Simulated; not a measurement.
# Li on Ti(0001): change of the work function, part 3 of 4

Wanted: Δφ(θ) for Li/Ti(0001), starting from the fcc site.

Plane-wave DFT, PBE, built-in PAW.

So far, work function, upper face (eV): step 2 (the clean slab) 4.37; step 3 (37 atoms, coverage 0.111 ML, cell 3x3) 3.38.

**4. The covered slab, k-mesh 6×6×1, coverage 0.25 ML**

System of this step: Li/Ti(0001). The cell holds 17 atoms: 16 Ti and 1 Li. Cell: a = 5.900 Å, b = 5.900 Å, c = 27.350 Å, α = 90.0°, β = 90.0°, γ = 60.0°. Vacuum lies along c.

Another coverage, to see how the dipoles act on each other as their distance changes.

The input, input.yaml:

```yaml
crystal:
  lattice:
    - [5.9, 0.0, 0.0]
    - [2.95, 5.1095498824, 0.0]
    - [0.0, 0.0, 27.3500017231]
  atoms:
    - { symbol: Ti, position: [0.3333333333, 0.3333333333, 0.3290676209] }
    - { symbol: Ti, position: [0.0, 0.0, 0.4147092974] }
    - { symbol: Ti, position: [0.3333333333, 0.3333333333, 0.502837402] }
    - { symbol: Ti, position: [0.0, 0.0, 0.5821308108] }
    - { symbol: Ti, position: [0.3333333333, 0.8333333333, 0.3290676209] }
    - { symbol: Ti, position: [0.0, 0.5, 0.4147092974] }
    - { symbol: Ti, position: [0.3333333333, 0.8333333333, 0.502837402] }
    - { symbol: Ti, position: [0.0, 0.5, 0.5821308108] }
    - { symbol: Ti, position: [0.8333333333, 0.3333333333, 0.3290676209] }
    - { symbol: Ti, position: [0.5, 0.0, 0.4147092974] }
    - { symbol: Ti, position: [0.8333333333, 0.3333333333, 0.502837402] }
    - { symbol: Ti, position: [0.5, 0.0, 0.5821308108] }
    - { symbol: Ti, position: [0.8333333333, 0.8333333333, 0.3290676209] }
    - { symbol: Ti, position: [0.5, 0.5, 0.4147092974] }
    - { symbol: Ti, position: [0.8333333333, 0.8333333333, 0.502837402] }
    - { symbol: Ti, position: [0.5, 0.5, 0.5821308108] }
    - { symbol: Li, position: [0.1666666667, 0.1666666667, 0.6709323791] }
kpoints:
  mp_grid: { grid: [6, 6, 1] }
hamiltonian:
  xc: pbe
scf:
  occupations: { method: fermi_dirac, width: 0.1 }
  convergence: { dr2_threshold: 1.0e-08 }
efield:
  axis: 3
  dipole_correction: true
  ramp_position: 0.97
  ramp_width: 0.06
relax:
  f_tol: 0.02
  max_steps: 60
  constraints: [{ sites: [0, 1, 4, 5, 8, 9, 12, 13] }]
output:
  dos: { projected: true, e_range: [-8, 4] }
  write_potential: true
  write_density: true
  volumetric_format: npy
  elf: true
```

Command:

```bash
> dft run input.yaml --threads 4 --pin off --max-ram 16384MiB --backend cpu --events-out ev --progress --plain --runs-dir out
```

Numbers of over 12 decimals in the logs are rounded to 6 here.

What it wrote:

```text
[...]
Crystal: 17 atoms, lattice volume = 824.503 Å³
Basis set: ecut = 420 eV, 16039 PW (Γ), exchange–correlation on 80×80×384 points (8 copies of the dense FFT grid, shifted against one another)
Bands: 117, of which v1, the nominal top of the filled ones, is band 98 counted from 1 (97 counted from 0)
Symmetry: 6 space group operations
[...]
k-points: 7 of 36 (time reversal used)
[...]
SCF iter   1: F=—  HF=-40192.772947 eV  |F-HF|=—  |Δ(HF+E_count)|=         —  Δρ=7.74e-3  dr2=9.87e0  ethr=1.77e-3  p=0.328 e·Å  D=7.19e-2 V/Å  ΔV_dip=-1.97 eV  dr2_dipole=4.49e0  V_vac-E_F(+/−)=2.15/4.12 eV  ⟨swp⟩=9.9  Hψ=3960  notcnv=0
[...]
SCF iter  10: F=-40192.678734 eV  HF=-40192.678734 eV  |F-HF|=3.74e-9  |Δ(HF+E_count)|=   9.34e-8  Δρ=7.43e-7  dr2=9.72e-9  ethr=5.13e-12  p=0.311 e·Å  D=6.82e-2 V/Å  ΔV_dip=-1.86 eV  dr2_dipole=6.42e-10  V_vac-E_F(+/−)=2.55/4.41 eV  ⟨swp⟩=16.4  Hψ=7059  notcnv=0
SCF 1 converged in 10 iterations: F = -40192.678734 eV  dr2 = 9.72e-9
[...]
relax step   1: F+E_penalty+E_count = -40192.67873386 eV  Δ(F+E_penalty+E_count) = +0.000e0 eV  max|allowed force component| = 4.393e-1 eV/Å  Δτ_max = 0.0000 Å  (10 SCF iters, accepted)
[...]
SCF iter   9: F=-40192.701954 eV  HF=-40192.701954 eV  |F-HF|=4.78e-9  |Δ(HF+E_count)|=   5.04e-8  Δρ=6.06e-7  dr2=7.48e-9  ethr=5.13e-12  p=0.318 e·Å  D=6.99e-2 V/Å  ΔV_dip=-1.91 eV  dr2_dipole=7.50e-10  V_vac-E_F(+/−)=2.50/4.41 eV  ⟨swp⟩=12.3  Hψ=7125  notcnv=0
SCF 2 converged in 9 iterations: F = -40192.701954 eV  dr2 = 7.48e-9
relax step   2: F+E_penalty+E_count = -40192.70195370 eV  Δ(F+E_penalty+E_count) = -2.322e-2 eV  max|allowed force component| = 1.796e-1 eV/Å  Δτ_max = 0.1164 Å  (9 SCF iters, accepted)
SCF iter   1: F=—  HF=-40192.710282 eV  |F-HF|=—  |Δ(HF+E_count)|=         —  Δρ=1.43e-3  dr2=2.09e-1  ethr=6.67e-4  p=0.318 e·Å  D=6.99e-2 V/Å  ΔV_dip=-1.91 eV  dr2_dipole=5.26e-2  V_vac-E_F(+/−)=2.51/4.42 eV  ⟨swp⟩=2.1  Hψ=1233  notcnv=0
[...]
SCF iter   8: F=-40192.707681 eV  HF=-40192.707681 eV  |F-HF|=9.08e-9  |Δ(HF+E_count)|=   3.85e-8  Δρ=6.05e-7  dr2=5.19e-9  ethr=5.13e-12  p=0.314 e·Å  D=6.89e-2 V/Å  ΔV_dip=-1.88 eV  dr2_dipole=9.82e-11  V_vac-E_F(+/−)=2.53/4.41 eV  ⟨swp⟩=12.6  Hψ=6219  notcnv=0
SCF 3 converged in 8 iterations: F = -40192.707681 eV  dr2 = 5.19e-9
relax step   3: F+E_penalty+E_count = -40192.70768129 eV  Δ(F+E_penalty+E_count) = -5.728e-3 eV  max|allowed force component| = 4.475e-3 eV/Å  Δτ_max = 0.0288 Å  (8 SCF iters, accepted)
[...]
WARN: The output density's exchange-correlation potential varies sharply where the density is thin. Do not read a vacuum level from v_tot or v_xc, or from such a field of the output density. On a cell that repeats whose density bears no net charge and no dipole along the vacuum's axis use v_es (v_loc + v_h of the components); under efield.dipole_correction with no amplitude use v_es + v_field, which holds any externa [...]
SCF converged after 8 iterations
Free energy (F): -40192.707681 eV
[...]
Internal energy: -40191.719244 eV  (E = F + TS)
E sigma→0 (E₀):  -40192.213463 eV
Entropy (-TS):   -0.988437 eV (-58.143 meV/atom)
Fermi energy:    2.410929 eV
Dipole field:    D = 0.068848 V/Å  (p = 0.313703 e·Å, saw-weighted, corrected)
Work function:   Φ+ = 2.5311 eV   Φ− = 4.4140 eV
[...]
--- Forces (eV/Å), atoms counted from 1 ---
  atom   1  Ti    -0.00927268    -0.00535358     0.58111050
  atom   2  Ti     0.01006312     0.00580994    -0.59084986
  atom   3  Ti    -0.00046245    -0.00026700     0.00416970
  atom   4  Ti    -0.00066731    -0.00038527    -0.00447541
  atom   5  Ti     0.00000000     0.01070716     0.58111050
  atom   6  Ti     0.00000000    -0.01161988    -0.59084986
  atom   7  Ti     0.00000000     0.00053399     0.00416970
  atom   8  Ti    -0.00000000     0.00077055    -0.00447541
  atom   9  Ti     0.00927268    -0.00535358     0.58111050
  atom  10  Ti    -0.01006312     0.00580994    -0.59084986
  atom  11  Ti     0.00046245    -0.00026700     0.00416970
  atom  12  Ti     0.00066731    -0.00038527    -0.00447541
  atom  13  Ti    -0.00000000     0.00000000     0.58077779
  atom  14  Ti    -0.00000000    -0.00000000    -0.55212691
  atom  15  Ti     0.00000000     0.00000000     0.00349034
  atom  16  Ti    -0.00000000    -0.00000000     0.00234939
  atom  17  Li    -0.00000000    -0.00000000    -0.00433263
  max |Σ_I F_I| component: 2.27e-5 eV/Å
--- Band table (eV; the first three rows and the last of 7) ---
  k-point 0: bands = [... 94 lower, 2.5001, 2.7805, 2.8201, 2.8803, 2.8833, 2.8833, 3.0829, 3.0829, ... 15 higher]
  k-point 1: bands = [... 94 lower, 2.4874, 2.5749, 2.6927, 2.7289, 2.7303, 2.7701, 2.9706, 2.9714, ... 15 higher]
  k-point 2: bands = [... 94 lower, 2.3022, 2.3312, 2.4188, 2.4280, 2.4733, 2.5211, 2.6631, 2.6731, ... 15 higher]
  k-point 6: bands = [... 94 lower, 2.0103, 2.0331, 2.0955, 2.0982, 2.1287, 2.3494, 2.3664, 2.5034, ... 15 higher]
--- Relaxed structure (3 steps of the walk, 3 accepted, 0 SCFs on fresh bases) ---
  F+E_penalty+E_count = -40192.70768129 eV   max|allowed force component| = 4.475e-3 eV/Å
  atoms:
    - { symbol: Ti, position: [0.333333, 0.333333, 0.3290676209] }
[...]
- { symbol: Ti, position: [0.335400, 0.335400, 0.502465] }
    - { symbol: Ti, position: [0.00133034, 0.00133034, 0.581868] }
    - { symbol: Ti, position: [0.333333, 0.833333, 0.3290676209] }
    - { symbol: Ti, position: [8.326672684688674e-17, 0.500000, 0.4147092974] }
    - { symbol: Ti, position: [0.335400, 0.829200, 0.502465] }
    - { symbol: Ti, position: [0.00133034, 0.497339, 0.581868] }
    - { symbol: Ti, position: [0.833333, 0.333333, 0.3290676209] }
    - { symbol: Ti, position: [0.5, 2.6667121670171398e-17, 0.4147092974] }
    - { symbol: Ti, position: [0.829200, 0.335400, 0.502465] }
    - { symbol: Ti, position: [0.497339, 0.00133034, 0.581868] }
    - { symbol: Ti, position: [0.833333, 0.833333, 0.3290676209] }
    - { symbol: Ti, position: [0.500000, 0.500000, 0.4147092974] }
    - { symbol: Ti, position: [0.833333, 0.833333, 0.501475] }
    - { symbol: Ti, position: [0.500000, 0.500000, 0.585337] }
    - { symbol: Li, position: [0.166667, 0.166667, 0.672128] }
```

Wall time 72 s (4 threads of Arm Neoverse V1, shared host); peak memory 2.3 GiB.

Step by step:

```
step  energy less that of the first step (eV)  largest force component (eV/Å)
   1                                   0.0000                          0.4393
   2                                  -0.0232                          0.1796
   3                                  -0.0289                          0.0045
```

Forces are held to the 6 operations that the run works with; a distortion that breaks them can't arise in this run.

The atoms that moved most (Å):

```
atom      dx      dy      dz  length
Ti16   0.000   0.000   0.088   0.088
Ti15   0.000   0.000  -0.037   0.037
Li17   0.000   0.000   0.033   0.033
 Ti7   0.000  -0.021  -0.010   0.023
Ti11  -0.018   0.011  -0.010   0.023
 Ti3   0.018   0.011  -0.010   0.023
 Ti4   0.012   0.007  -0.007   0.015
 Ti8   0.000  -0.014  -0.007   0.015
```

The relaxed structure:

```xyz
17
Lattice="5.9000 0.0000 0.0000 2.9500 5.1095 0.0000 0.0000 0.0000 27.3500" Properties=species:S:1:pos:R:3
Ti    2.9500    1.7032    9.0000
Ti    0.0000    0.0000   11.3423
Ti    2.9683    1.7137   13.7424
Ti    0.0118    0.0068   15.9141
Ti    4.4250    4.2580    9.0000
Ti    1.4750    2.5548   11.3423
Ti    4.4250    4.2368   13.7424
Ti    1.4750    2.5412   15.9141
Ti    5.9000    1.7032    9.0000
Ti    2.9500    0.0000   11.3423
Ti    5.8817    1.7137   13.7424
Ti    2.9382    0.0068   15.9141
Ti    7.3750    4.2580    9.0000
Ti    4.4250    2.5548   11.3423
Ti    7.3750    4.2580   13.7154
Ti    4.4250    2.5548   16.0090
Li    1.4750    0.8516   18.3827
```

This step gave:

```yaml
energy_at_zero_smearing: -40192.2135 eV
work_function_upper_face: 2.531 eV
work_function_lower_face: 4.414 eV
dipole_along_the_normal: 0.3137 e·Å
step_between_the_vacuum_levels: -1.883 eV
```

The density of states has structure finer than the step of the table below, so its rows give means over 0.2 eV, whole bins alone (the curve runs from -8 to 0.69 eV). Peaks (eV: height): -1.26: 51.4, -0.81: 59.9, -0.75: 59.6, -0.63: 50.9, -0.15: 37.8, -0.06: 58.2, 0.39: 44.6.

Density of states against energy, zero at the Fermi level; means over each step:

```
energy (eV)  density of states (states/eV a cell)
       -6.0                                     0
       -5.8                                0.0594
       -5.6                                  1.06
       -5.4                                  1.06
       -5.2                                  1.20
       -5.0                                  1.14
       -4.8                                  1.56
       -4.6                                  2.61
       -4.4                                  3.13
       -4.2                                  2.34
       -4.0                                  2.43
       -3.8                                  2.88
       -3.6                                  4.54
       -3.4                                  4.55
       -3.2                                  2.46
       -3.0                                  7.01
       -2.8                                  9.39
       -2.6                                  5.48
       -2.4                                  17.5
       -2.2                                  13.3
       -2.0                                  18.0
       -1.8                                  19.9
       -1.6                                  18.9
       -1.4                                  14.2
       -1.2                                  24.3
       -1.0                                  25.2
       -0.8                                  42.7
       -0.6                                  20.1
       -0.4                                  18.0
       -0.2                                  26.7
        0.0                                  33.5
        0.2                                  28.8
        0.4                                  36.3
```

Projected DOS per atom over height of the atomic layer and energy from the Fermi level. Layers: Ti4 Ti4 Ti4 Ti4 Li from below.

Ten even steps from '0' (0.00 states/eV) to '9' (2.62 states/eV), each cell a mean:
```
96680
95470
73350
67662
54561
34430
44540
24430
11210
11110
10110
00000
00000
00000
00000
00000
00000
00000
00000
00000
00000
00000
```
Columns: height of the atomic layer (Å) from 9 to 18.4 (not evenly spaced); rows upwards: energy from the Fermi level (eV) from -7.96 to 0.645.

Valence density in the ca plane at fractional y = 0.000, with atoms of Ti within 0.2 Å of it. It is the smooth field of the valence electrons, not physical close to the nuclei.

Ten steps, logarithmic in the rise over the least value, from '0' (0.00 × 1e0 e/Å³) to '9' (9.60 × 1e0 e/Å³), each cell a mean:
```
22236998522222224899731000000000000000000000
22224675322222223576421000000000000000000000
32222332222233222233211000000000000000000000
42222222222344322222111000000000000000000000
32222222222343222222111000000000000000000000
22223554222232222455311000000000000000000000
22235887422222223788621000000000000000000000
22237998522222225899731000000000000000000000
22236998522222224899731100000000000000000000
22224675322222223577421100000000000000000000
32222332222233222333211100000000000000000000
42222222222343222222211110000000000000000000
32222222222333222222211100000000000000000000
22223554222222222455321100000000000000000000
22235887422222224788621100000000000000000000
22237998522222225899731000000000000000000000
```
Columns run along c (16.0 Å, from fractional 0.34 to 0.92 of the cell), rows up along a (5.9 Å). Atoms in or near the plane, at fractional coordinates: Ti at (0.41, 0.00), Ti at (0.58, 0.00), Ti at (0.41, 0.50), Ti at (0.58, 0.50).

ELF in the ca plane at fractional y = 0.000, with atoms of Ti within 0.2 Å of it. It is the smooth field of the valence electrons, not physical close to the nuclei.

Values, 9 rows by 16 columns, each cell a mean:
```
0.46 0.34 0.47 0.30 0.45 0.39 0.44 0.36 0.19 0.29 0.15 0.04 0.01 0.00 0.00 0.00
0.19 0.28 0.22 0.27 0.17 0.23 0.25 0.21 0.34 0.23 0.09 0.02 0.00 0.00 0.00 0.00
0.18 0.32 0.21 0.29 0.19 0.23 0.27 0.23 0.37 0.23 0.09 0.02 0.00 0.00 0.00 0.00
0.39 0.30 0.46 0.27 0.34 0.34 0.42 0.32 0.20 0.27 0.14 0.03 0.01 0.00 0.00 0.00
0.59 0.39 0.38 0.35 0.66 0.48 0.38 0.40 0.24 0.37 0.20 0.05 0.01 0.00 0.00 0.00
0.28 0.24 0.35 0.26 0.22 0.28 0.34 0.26 0.42 0.12 0.11 0.05 0.01 0.00 0.00 0.00
0.18 0.38 0.25 0.32 0.19 0.23 0.30 0.36 0.48 0.02 0.04 0.04 0.01 0.00 0.00 0.00
0.23 0.24 0.28 0.26 0.17 0.25 0.28 0.24 0.45 0.07 0.09 0.05 0.01 0.00 0.00 0.00
0.56 0.38 0.41 0.33 0.60 0.46 0.40 0.40 0.27 0.35 0.20 0.05 0.01 0.00 0.00 0.00
```
Columns run along c (16.0 Å, from fractional 0.34 to 0.92 of the cell), rows up along a (5.9 Å). Atoms in or near the plane, at fractional coordinates: Ti at (0.41, 0.00), Ti at (0.58, 0.00), Ti at (0.41, 0.50), Ti at (0.58, 0.50).

Electrostatic potential energy in the ca plane at fractional y = 0.000, with atoms of Ti within 0.2 Å of it. With pseudopotentials it is smooth inside the atoms' cores, unlike the true potential.

Ten even steps from '0' (-35 eV) to '9' (6 eV), each cell a mean:
```
99862000489999985000168999999999999999999999
88885213789888887322589999999999999999999999
68888767898766888767899999999999999999999999
57899888998645789988999999999999999999999999
57898888998655789888899999999999999999999999
78886445788877888644689999999999999999999999
89873001589989986100379999999999999999999999
99861000489999984000158999999999999999999999
99862000489999984000168999999999999999999999
88885213789888887312479999999999999999999999
68888767898766888766899988889999999999999999
57899888998655789888999988889999999999999999
57898888998756789888899988889999999999999999
78886445788877888544689998899999999999999999
89873001589989985100278999999999999999999999
99861000489999984000158999999999999999999999
```
Columns run along c (16.0 Å, from fractional 0.34 to 0.92 of the cell; values clipped at the 3rd and 97th percentile), rows up along a (5.9 Å). Atoms in or near the plane, at fractional coordinates: Ti at (0.41, 0.00), Ti at (0.58, 0.00), Ti at (0.41, 0.50), Ti at (0.58, 0.50).

The relaxation took 3 steps and lowered the energy by 0.029 eV; the largest force on the free atoms ends at 0.0045 eV/Å.

By hand: a sheet of dipoles makes a step −p/(ε₀A) in the electron's potential. With e/ε₀ = 180.95 V·Å, p = 0.3137 e·Å and A = 30.15 Å², that is −180.95 × (0.3137) / 30.15 = -1.883 eV, and the two vacuum levels of the run differ by -1.883 eV.

The covered face has 2.53 eV, -1.84 eV against the clean one; the bare back face has moved by -0.01 eV, a measure of how thin the slab is.

(Continued in part 4 of 4.)

[Logs are printed without paths, hosts, clocks, repeated set-up lines and the standing remarks that a program may print on its own settings, such as how far it seeks lower states.]

[Hosts, paths, dates, database ids (printed as entryN), source tags and the programs' standing remarks are cut or masked in the printed files.]

[Maps of the electrostatic potential energy from the program leave out the sawtooth potential of an applied field or a dipole correction, so their vacuum need not be flat; planar profiles and work functions include it.]

[The density of states shown here was stored with 400 of the rows of the run's finer table, so its peaks can read low, often by over a quarter, or be missed, and its means over a window can be off by a tenth or more.]
